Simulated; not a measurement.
**Current across vacuum gaps: Ag(111) / 4.75 Å vacuum / Ag(111) and others**

Aim: how fast does the conductance fall with the vacuum gap, starting from Ag(111) / 4.75 Å vacuum / Ag(111)?

Method: plane-wave DFT, PBE, PAW files; density and current solved under bias between two reservoirs (Landauer), atoms on ideal sites.

Most raw output is cut from this account.

## (1) Set-up

The cell holds 22 atoms: 22 Ag. Its edges and angles: a = 2.889 Å, b = 2.889 Å, c = 65.933 Å, α = 90.0°, β = 90.0°, γ = 120.0°. It derives from Ag. Regions: left lead, 11 atoms (11 Ag); right lead, 11 atoms (11 Ag). Vacuum lies along c.

## (2) The sweep at 4.75 Å

The density is solved on a 8×8 mesh with one point along the slab's normal, since vacuum closes the cell; the transmission takes a finer 16×16 mesh, because tunnelling weighs small parts of the zone. The current is taken at 300 K, and the energy step of 0.036 eV resolves that Fermi function; the density is filled with the wider smearing of 0.1 eV, which the coarser mesh needs. The outer part of each lead acts as a reservoir.

File input.yaml:

```yaml
crystal:
  lattice:
    - [2.8893797293, 0.0, 0.0]
    - [-1.4446898646, 2.5022762467, 0.0]
    - [0.0, 0.0, 65.9333733993]
  atoms:
    - { symbol: Ag, position: [0.0, 0.0, 0.1061677818] }
    - { symbol: Ag, position: [0.3333333333, 0.6666666667, 0.1419488824] }
    - { symbol: Ag, position: [0.6666666667, 0.3333333333, 0.1777299831] }
    - { symbol: Ag, position: [0.0, 0.0, 0.2135110838] }
    - { symbol: Ag, position: [0.3333333333, 0.6666666667, 0.2492921844] }
    - { symbol: Ag, position: [0.6666666667, 0.3333333333, 0.2850732851] }
    - { symbol: Ag, position: [0.0, 0.0, 0.3208543857] }
    - { symbol: Ag, position: [0.3333333333, 0.6666666667, 0.3566354864] }
    - { symbol: Ag, position: [0.6666666667, 0.3333333333, 0.392416587] }
    - { symbol: Ag, position: [0.0, 0.0, 0.4281976877] }
    - { symbol: Ag, position: [0.3333333333, 0.6666666667, 0.4639787883] }
    - { symbol: Ag, position: [0.0, 0.0, 0.5360212117] }
    - { symbol: Ag, position: [0.3333333333, 0.6666666667, 0.5718023123] }
    - { symbol: Ag, position: [0.6666666667, 0.3333333333, 0.607583413] }
    - { symbol: Ag, position: [0.0, 0.0, 0.6433645136] }
    - { symbol: Ag, position: [0.3333333333, 0.6666666667, 0.6791456143] }
    - { symbol: Ag, position: [0.6666666667, 0.3333333333, 0.7149267149] }
    - { symbol: Ag, position: [0.0, 0.0, 0.7507078156] }
    - { symbol: Ag, position: [0.3333333333, 0.6666666667, 0.7864889162] }
    - { symbol: Ag, position: [0.6666666667, 0.3333333333, 0.8222700169] }
    - { symbol: Ag, position: [0.0, 0.0, 0.8580511176] }
    - { symbol: Ag, position: [0.3333333333, 0.6666666667, 0.8938322182] }
kpoints:
  mp_grid: { grid: [8, 8, 1] }
hamiltonian:
  xc: pbe
scf:
  occupations: { method: fermi_dirac, width: 0.1 }
  max_iter: 80
output:
  current_voltage:
    leads: [[4, 5], [15, 16]]
    bias: [0.6]
    kmesh: [16, 16]
    de: 0.036
    electrode_ends: [10, 11]
  write_potential: true
  write_density: true
  volumetric_format: npy
  elf: true
```

Started as:

```bash
> dft run input.yaml --threads 4 --pin off --max-ram 15360MiB --backend cpu --events-out ev --progress --plain --runs-dir out
```

Run time: 3.2 min. Hardware: 4 threads of Arm Neoverse V2, shared host; peak memory 4 GiB; 12 min of CPU time.

Numbers from this step:

```yaml
free_energy: -166990.4649 eV
energy_at_zero_smearing: -166990.3387 eV
fermi_energy: 12.71 eV
conductance_at_0_v: 1.03e14 S/m²
conductance_at_0_v_per_cell: 0.09608 G₀
current_at_0p6_v: 4.22e-6 A
voltage_drop_at_0p6_v: 0.5562 V
cell_area: 7.230 Å²
i_v_at_the_lowest_positive_bias_per_cell: 0.09075 G₀
```

Cell area 7.230 Å². Table of current through one cell, I by bias:

```
bias (V)  current through one cell, I (μA)
   0.000                                 0
   0.600                              4.22
```

Curves for up to five of the biases; the window between the two Fermi levels is ±V/2. Transmission per spin, zone mean against energy, zero at the mean Fermi level; read off at these points:

```
energy (eV)     0 V   0.6 V
     -0.576       -  0.0713
     -0.504       -  0.0748
     -0.468       -  0.0765
     -0.396       -  0.0795
     -0.360       -  0.0801
     -0.288  0.0904  0.0743
     -0.252  0.0931  0.0762
     -0.180  0.0987  0.0803
     -0.144   0.102  0.0825
     -0.072   0.107  0.0871
     -0.036  0.0909  0.0895
      0.000  0.0934  0.0920
      0.036  0.0960  0.0945
      0.072  0.0986  0.0971
      0.144   0.104   0.102
      0.180   0.107   0.104
      0.252   0.114  0.0941
      0.288   0.117  0.0965
      0.360       -   0.102
      0.396       -   0.104
      0.468       -   0.105
      0.504       -  0.0938
      0.576       -  0.0987
```

Open channels of the leads at 0 V, zone mean against energy, zero at the Fermi level:

```
energy (eV)  channels left  channels right
     -0.288          0.832           0.832
     -0.252          0.832           0.832
     -0.216          0.832           0.832
     -0.180          0.832           0.832
     -0.144          0.832           0.832
     -0.108          0.832           0.832
     -0.072          0.832           0.832
     -0.036          0.809           0.809
      0.000          0.809           0.809
      0.036          0.809           0.809
      0.072          0.809           0.809
      0.108          0.809           0.809
      0.144          0.809           0.809
      0.180          0.809           0.809
      0.216          0.809           0.809
      0.252          0.809           0.809
      0.288          0.809           0.809
```

Table of Hartree potential energy less that at 0 V, planar mean, 0.6 V by z:

z (Å), Hartree potential energy less that at 0 V, planar mean, 0.6 V (eV) and a bar from the least value:
```
        0     -0.005 ###############
        2      0.104 ####################
        4      0.213 ##########################
        6      0.291 ##############################
        8      0.295 ##############################
       10      0.295 ##############################
       12      0.291 ##############################
       14      0.289 ##############################
       16      0.284 #############################
       18      0.275 #############################
       20      0.272 #############################
       22      0.275 #############################
       24      0.278 #############################
       26      0.279 #############################
       28      0.289 ##############################
       30      0.275 #############################
       32      0.215 ##########################
       34     -0.175 ######
       36     -0.262 ##
       38     -0.291 
       40     -0.278 #
       42     -0.276 #
       44     -0.277 #
       46     -0.277 #
       48     -0.281 #
       50     -0.290 #
       52     -0.295 
       54     -0.296 
       56     -0.298 
       58     -0.301 
       60     -0.297 
       62     -0.217 ####
       64     -0.110 ##########
```

Electrostatic potential energy in the ca plane at fractional y = 0.667, with atoms of Ag within 0.2 Å of it. With pseudopotentials it is smooth inside the atoms' cores, unlike the true potential.

Ten even steps from '0' (-25 eV) to '9' (17 eV), each cell a mean:
```
78875468998889987556888545799988999999999999
78875468998889987546888545799988999999999999
89986688986568998668898767898755789999999999
99998889852125899889999888997411379999999999
99999999730003799999999999986100158999999999
99999999730002799999999999985100158999999999
99998899852014899889999888997311379999999999
89987788986457998778998767898755689999999999
```
Columns run along c (16.0 Å, from fractional 0.73 to 0.97 of the cell; values clipped at the 3rd and 97th percentile), rows up along a (2.9 Å). Atoms in or near the plane, at fractional coordinates: Ag at (0.79, 0.33), Ag at (0.89, 0.33).

ELF in the ca plane at fractional y = 0.667, with atoms of Ag within 0.2 Å of it. It is the smooth field of the valence electrons, not physical close to the nuclei.

Values, 5 rows by 16 columns, each cell a mean:
```
0.18 0.30 0.24 0.17 0.17 0.18 0.34 0.19 0.28 0.26 0.17 0.17 0.15 0.05 0.01 0.00
0.17 0.24 0.20 0.21 0.26 0.17 0.26 0.18 0.23 0.21 0.20 0.28 0.16 0.06 0.01 0.00
0.17 0.17 0.18 0.40 0.59 0.20 0.18 0.17 0.17 0.17 0.36 0.61 0.22 0.07 0.01 0.00
0.17 0.17 0.19 0.44 0.66 0.21 0.18 0.17 0.17 0.18 0.40 0.69 0.24 0.07 0.01 0.00
0.17 0.20 0.19 0.26 0.37 0.17 0.21 0.17 0.20 0.19 0.24 0.39 0.17 0.06 0.01 0.00
```
Columns run along c (16.0 Å, from fractional 0.73 to 0.97 of the cell), rows up along a (2.9 Å). Atoms in or near the plane, at fractional coordinates: Ag at (0.79, 0.33), Ag at (0.89, 0.33).

Valence density in the ca plane at fractional y = 0.667, with atoms of Ag within 0.2 Å of it. It is the smooth field of the valence electrons, not physical close to the nuclei.

Values in e/Å³, 5 rows by 16 columns, each cell a mean:
```
 0  1  1  0  0  0  1  0  1  1  0  0  0  0  0  0
 0  1  0  0  1  0  1  0  1  0  0  1  0  0  0  0
 0  0  0  3  8  0  0  0  0  0  3  9  0  0  0  0
 0  0  0  5 11  0  0  0  0  0  3 12  0  0  0  0
 0  0  0  1  2  0  0  0  0  0  1  2  0  0  0  0
```
Columns run along c (16.0 Å, from fractional 0.73 to 0.97 of the cell), rows up along a (2.9 Å). Atoms in or near the plane, at fractional coordinates: Ag at (0.79, 0.33), Ag at (0.89, 0.33).

I/V at 0.6 V is 0.09075 G0 per cell.

By hand: at 0.6 V the transmission averages 0.0905 per spin between −V/2 and V/2, so I ≈ G0 T V = 7.748×10⁻⁵ S × 0.0905 × 0.6 V = 4.2e-6 A, against 4.2e-6 A from the program's sum.

## (3) Gap of 6.5 Å, plane to plane

The gap changes to 6.5 Å.

The cell differs from the one that the last finished run ended in (c 65.933 → 67.683 Å).

File input.yaml:

```yaml
crystal:
  lattice:
    - [2.8893797293, 0.0, 0.0]
    - [-1.4446898646, 2.5022762467, 0.0]
    - [0.0, 0.0, 67.6833733993]
  atoms:
    - { symbol: Ag, position: [0.0, 0.0, 0.103422741] }
    - { symbol: Ag, position: [0.3333333333, 0.6666666667, 0.1382786968] }
    - { symbol: Ag, position: [0.6666666667, 0.3333333333, 0.1731346526] }
    - { symbol: Ag, position: [0.0, 0.0, 0.2079906084] }
    - { symbol: Ag, position: [0.3333333333, 0.6666666667, 0.2428465641] }
    - { symbol: Ag, position: [0.6666666667, 0.3333333333, 0.2777025199] }
    - { symbol: Ag, position: [0.0, 0.0, 0.3125584757] }
    - { symbol: Ag, position: [0.3333333333, 0.6666666667, 0.3474144315] }
    - { symbol: Ag, position: [0.6666666667, 0.3333333333, 0.3822703872] }
    - { symbol: Ag, position: [0.0, 0.0, 0.417126343] }
    - { symbol: Ag, position: [0.3333333333, 0.6666666667, 0.4519822988] }
    - { symbol: Ag, position: [0.0, 0.0, 0.5480177012] }
    - { symbol: Ag, position: [0.3333333333, 0.6666666667, 0.582873657] }
    - { symbol: Ag, position: [0.6666666667, 0.3333333333, 0.6177296128] }
    - { symbol: Ag, position: [0.0, 0.0, 0.6525855685] }
    - { symbol: Ag, position: [0.3333333333, 0.6666666667, 0.6874415243] }
    - { symbol: Ag, position: [0.6666666667, 0.3333333333, 0.7222974801] }
    - { symbol: Ag, position: [0.0, 0.0, 0.7571534359] }
    - { symbol: Ag, position: [0.3333333333, 0.6666666667, 0.7920093916] }
    - { symbol: Ag, position: [0.6666666667, 0.3333333333, 0.8268653474] }
    - { symbol: Ag, position: [0.0, 0.0, 0.8617213032] }
    - { symbol: Ag, position: [0.3333333333, 0.6666666667, 0.896577259] }
kpoints:
  mp_grid: { grid: [8, 8, 1] }
hamiltonian:
  xc: pbe
scf:
  occupations: { method: fermi_dirac, width: 0.1 }
  max_iter: 80
output:
  current_voltage:
    leads: [[4, 5], [15, 16]]
    bias: [0.6]
    kmesh: [16, 16]
    de: 0.036
    electrode_ends: [10, 11]
  write_potential: true
  write_density: true
  volumetric_format: npy
```

The job ended after 3.1 min (4 threads; peak memory 3.7 GiB; 12 min of CPU time).

This step gave:

- free energy: -166990.4308 eV
- energy at zero smearing: -166990.3046 eV
- Fermi energy: 12.27 eV
- conductance at 0 V: 3.84e12 S/m²
- conductance at 0 V per cell: 0.003584 G₀
- current at 0.6 V: 1.61e-7 A
- voltage drop at 0.6 V: 0.5957 V
- I/V at the lowest positive bias, per cell: 0.003456 G₀

Cell area 7.230 Å². Table of current through one cell, I by bias:

```
bias (V)  current through one cell, I (nA)
   0.000                                 0
   0.600                               161
```

I/V at 0.6 V is 0.003456 G0 per cell, against 0.09075 at 4.75 Å.

## (4) Gap of 3.25 Å, plane to plane

The electrodes are moved to 3.25 Å; the physical settings stay.

The cell differs from the one that the last finished run ended in (c 67.683 → 64.433 Å).

File input.yaml:

```yaml
crystal:
  lattice:
    - [2.8893797293, 0.0, 0.0]
    - [-1.4446898646, 2.5022762467, 0.0]
    - [0.0, 0.0, 64.4333733993]
  atoms:
    - { symbol: Ag, position: [0.0, 0.0, 0.108639353] }
    - { symbol: Ag, position: [0.3333333333, 0.6666666667, 0.1452534328] }
    - { symbol: Ag, position: [0.6666666667, 0.3333333333, 0.1818675125] }
    - { symbol: Ag, position: [0.0, 0.0, 0.2184815922] }
    - { symbol: Ag, position: [0.3333333333, 0.6666666667, 0.2550956719] }
    - { symbol: Ag, position: [0.6666666667, 0.3333333333, 0.2917097516] }
    - { symbol: Ag, position: [0.0, 0.0, 0.3283238313] }
    - { symbol: Ag, position: [0.3333333333, 0.6666666667, 0.364937911] }
    - { symbol: Ag, position: [0.6666666667, 0.3333333333, 0.4015519908] }
    - { symbol: Ag, position: [0.0, 0.0, 0.4381660705] }
    - { symbol: Ag, position: [0.3333333333, 0.6666666667, 0.4747801502] }
    - { symbol: Ag, position: [0.0, 0.0, 0.5252198498] }
    - { symbol: Ag, position: [0.3333333333, 0.6666666667, 0.5618339295] }
    - { symbol: Ag, position: [0.6666666667, 0.3333333333, 0.5984480092] }
    - { symbol: Ag, position: [0.0, 0.0, 0.635062089] }
    - { symbol: Ag, position: [0.3333333333, 0.6666666667, 0.6716761687] }
    - { symbol: Ag, position: [0.6666666667, 0.3333333333, 0.7082902484] }
    - { symbol: Ag, position: [0.0, 0.0, 0.7449043281] }
    - { symbol: Ag, position: [0.3333333333, 0.6666666667, 0.7815184078] }
    - { symbol: Ag, position: [0.6666666667, 0.3333333333, 0.8181324875] }
    - { symbol: Ag, position: [0.0, 0.0, 0.8547465672] }
    - { symbol: Ag, position: [0.3333333333, 0.6666666667, 0.891360647] }
kpoints:
  mp_grid: { grid: [8, 8, 1] }
hamiltonian:
  xc: pbe
scf:
  occupations: { method: fermi_dirac, width: 0.1 }
  max_iter: 80
output:
  current_voltage:
    leads: [[4, 5], [15, 16]]
    bias: [0.6]
    kmesh: [16, 16]
    de: 0.036
    electrode_ends: [10, 11]
  write_potential: true
  write_density: true
  volumetric_format: npy
```

Wall time 3.3 min (4 threads); peak memory 3.5 GiB; 13 min of CPU time.

Numbers from this step:

```yaml
free_energy: -166990.7594 eV
energy_at_zero_smearing: -166990.6299 eV
fermi_energy: 13.11 eV
conductance_at_0_v: 6.07e14 S/m²
conductance_at_0_v_per_cell: 0.5661 G₀
current_at_0p6_v: 2.60e-5 A
voltage_drop_at_0p6_v: 0.3378 V
i_v_at_the_lowest_positive_bias_per_cell: 0.5583 G₀
```

Cell area 7.230 Å². The current through one cell, I by bias:

```
bias (V)  current through one cell, I (μA)
   0.000                                 0
   0.600                              26.0
```

I/V at 0.6 V is 0.5583 G0 per cell, against 0.003456 at 6.5 Å.

By hand for the two widest gaps: β = ln(0.0907/0.00346) / (6.5 − 4.75) Å = 1.87 Å⁻¹, and ħ²β²/8m = 0.9525 eV Å² × β² = 3.32 eV.

## (5) Cost and result by level

Times are for 4 threads of Arm Neoverse V2, shared host. Results by setting:

```
no.  gap (A, plane to plane)  I/V at the lowest positive bias, per cell (G₀)  current at 0.6 V (A)     time  memory (GiB)
  1                     3.25                                          0.5583               2.60e-5  3.3 min           3.5
  2                     4.75                                         0.09075               4.22e-6  3.2 min           4.0
  3                      6.5                                        0.003456               1.61e-7  3.1 min           3.7
```

The runs together. Table of transmission per spin at 0 V, zone mean by energy, zero at the Fermi level:

```
energy (eV)   3.25    4.75      6.5
     -0.288  0.542  0.0904  0.00309
     -0.252  0.549  0.0931  0.00323
     -0.216  0.555  0.0958  0.00337
     -0.180  0.560  0.0987  0.00351
     -0.144  0.564   0.102  0.00362
     -0.108  0.566   0.105  0.00367
     -0.072  0.566   0.107  0.00358
     -0.036  0.561  0.0909  0.00334
      0.000  0.565  0.0934  0.00352
      0.036  0.569  0.0960  0.00371
      0.072  0.573  0.0986  0.00393
      0.108  0.577   0.101  0.00416
      0.144  0.581   0.104  0.00441
      0.180  0.585   0.107  0.00468
      0.216  0.589   0.110  0.00498
      0.252  0.592   0.114  0.00530
      0.288  0.596   0.117  0.00566
```

## (6) What came out

```
I/V at 0.6 V, gap 3.25 Å                      : 0.5583 G0 per cell
I/V at 0.6 V, gap 4.75 Å                      : 0.09075 G0 per cell
I/V at 0.6 V, gap 6.5 Å                       : 0.003456 G0 per cell
decay constant β over all gaps                : 1.57 Å⁻¹
decay constant β between the two widest gaps  : 1.87 Å⁻¹
apparent barrier ħ²β²/8m from the widest gaps : 3.32 eV
```

What this shows: Between the two widest gaps the current (at 0.6 V) falls by a factor of 6.5 per ångström (β = 1.9 Å⁻¹), an apparent barrier of 3.3 eV. The gaps are counted from plane to plane of nuclei. Over all gaps β is 1.6 Å⁻¹, lower, since the current saturates towards contact (0.56 G0 per cell at 3.25 Å). An apparent barrier under the work function is expected while the two surface potentials overlap. At 0.6 V the share of the bias that falls between the cuts in the two leads rises from 56 % at 3.25 Å to 99.3 % at 6.5 Å. On every other k-point the current at 6.5 Å differs by up to 23 % (at 0.6 V), so the mesh isn't converged.

[Logs are printed without paths, hosts, clocks, repeated set-up lines and the standing remarks that a program may print on its own settings, such as how far it seeks lower states.]

[Hosts, paths, dates, database ids (printed as entryN), source tags and the programs' standing remarks are cut or masked in the printed files.]
